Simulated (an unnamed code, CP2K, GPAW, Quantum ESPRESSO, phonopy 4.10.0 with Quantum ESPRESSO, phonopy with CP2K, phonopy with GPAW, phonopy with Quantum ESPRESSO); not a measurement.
## CaSc (Pm-3m): frozen phonons in the unit cell: from forces to phonons, Quantum ESPRESSO PBEsol (own cell)

phonopy 4.10.0 with Quantum ESPRESSO 7.5; DFT PBEsol, scalar-relativistic, plane waves, PseudoDojo norm-conserving pseudopotentials.

The structure was built from a prototype and need not be the compound's stable phase.

It takes space group Pm-3m (No. 221, cubic). Conventional cell: a = 3.930 Å, b = 3.930 Å, c = 3.930 Å, α = 90.00°, β = 90.00°, γ = 90.00°. Nearest to Ca lie 8 Sc at 3.40 Å. Nearest to Sc lie 8 Ca at 3.40 Å. Farther neighbours are not listed.

Numbers from this step:

- highest optical zone-centre mode (no LO-TO term): 201.8 cm⁻¹
- lowest optical zone-centre mode: 201.8 cm⁻¹

No LO-TO term; unit eigenvectors of the mass-weighted matrix. The modes at Γ (shares of kinetic energy by element, %):

```tsv
mode	frequency (cm⁻¹)	symmetry	Ca %	Sc %
1	0.0	T1u	47	53
2	0.0	T1u	47	53
3	0.0	T1u	47	53
4	201.8	T1u	53	47
5	201.8	T1u	53	47
6	201.8	T1u	53	47
```

Displacements in mode 6 (201.8 cm⁻¹), the largest set to 1:
```
Ca1  1.00  0.00  0.00
Sc2 -0.89  0.00  0.00
```

The lowest optical mode at Γ lies at 202 cm⁻¹.

Q: Write an input that reproduces this.

The system, level and task follow from the heading and the kind of results. Meshes, cutoffs and thresholds can't be read from the results; these are the ones that the run used.

phonons.py

```python
import numpy as np
import phonopy

ph = phonopy.load('phonopy_disp.yaml', produce_fc=False, is_nac=False)
f = np.load('forces.npy')
ph.forces = f - f.mean(axis=1, keepdims=True)
ph.produce_force_constants()
ph.symmetrize_force_constants()
ph.run_qpoints([[0, 0, 0]])
print('THz', np.round(ph.qpoints.frequencies[0], 3))
ph.set_irreps([0, 0, 0], degeneracy_tolerance=0.05)
ph.show_irreps()
```

On the command line:

```console
$ python phonons.py
```

The run (Quantum ESPRESSO, forces on displaced supercells, PBEsol, CaSc, 2 atoms, k-mesh 10×10×10, supercell 1×1×1) took 78 s on 4 threads of Arm Neoverse V1, shared host.

[Host names and launcher messages were left out of these logs when they were recorded.]

[Logs are printed without paths, hosts, clocks, repeated set-up lines and the standing remarks that a program may print on its own settings, such as how far it seeks lower states.]

[Hosts, paths, dates, database ids (printed as entryN), source tags and the programs' standing remarks are cut or masked in the printed files.]
